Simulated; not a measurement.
Records of electronic-structure calculations.

### Structural relaxation of random alloy of the zinc-blende GaAs-InAs line, x = 0.125 (64 atoms)

The cell holds 64 atoms: 28 Ga, 32 As and 4 In. Cell: a = 11.675 Å, b = 11.730 Å, c = 11.662 Å, α = 89.5°, β = 89.3°, γ = 90.4°. It derives from GaAs (zinc-blende GaAs-InAs) and InAs, repeated 2×2×2. zinc-blende GaAs-InAs: 64 atoms, 4 of 32 Ga sites given to In at random, cell and internal coordinates interpolated linearly between the end members (Vegard's rule), displaced by a Gaussian of 0.02 Å. Lattice constants are starting values near those of PBE; then relaxed.

```yaml
method: Kohn-Sham DFT, PBE, PAW (set soft_2), plane waves (and 3 further levels or steps)
program: unnamed code
settings_of_one_run: cutoff 420 eV, 1×1×1 k-mesh, Fermi-Dirac occupations, smearing width 0.025 eV, threads 4, repeats 1×1×1, PAW set soft 2
cost: 7 runs, 24 min in all on 4 threads of Arm Neoverse V2, shared host (the runs of this entry)
notes: One k-point samples the zone, so gaps and level spacings can miss the band edges. The host structure and its lattice constant were typed by rule, without a check against the phase diagram. Only the Γ point is sampled in the main run, in a cell whose shortest periodic width is 12 Å.
energy_change_in_the_relaxation: -28 meV/atom
r_m_s_displacement: 0.086 Å
largest_displacement: 0.235 Å
free_energy_per_atom: -4433.2437 eV/atom
density: 5.001 g/cm³
pressure: 0.004549 GPa
r_m_s_force_component: 0.00364 eV/Å
spacing_of_highest_filled_and_lowest_empty_level: 0.1538 eV
wall_time_of_the_7_dft_runs: 24 min
```

Relaxation lowers the energy by 28.0 meV/atom and moves atoms by 0.086 Å r.m.s.; the r.m.s. force component goes from 0.43 to 0.0036 eV/Å. Displacements are taken in the final cell, so they leave out its strain. By the final cutoffs no bond was broken or made. The cell grew by 2.0 % in volume.

[Logs are printed without paths, hosts, clocks, repeated set-up lines and the standing remarks that a program may print on its own settings, such as how far it seeks lower states.]

[Hosts, paths, dates, database ids (printed as entryN), source tags and the programs' standing remarks are cut or masked in the printed files.]
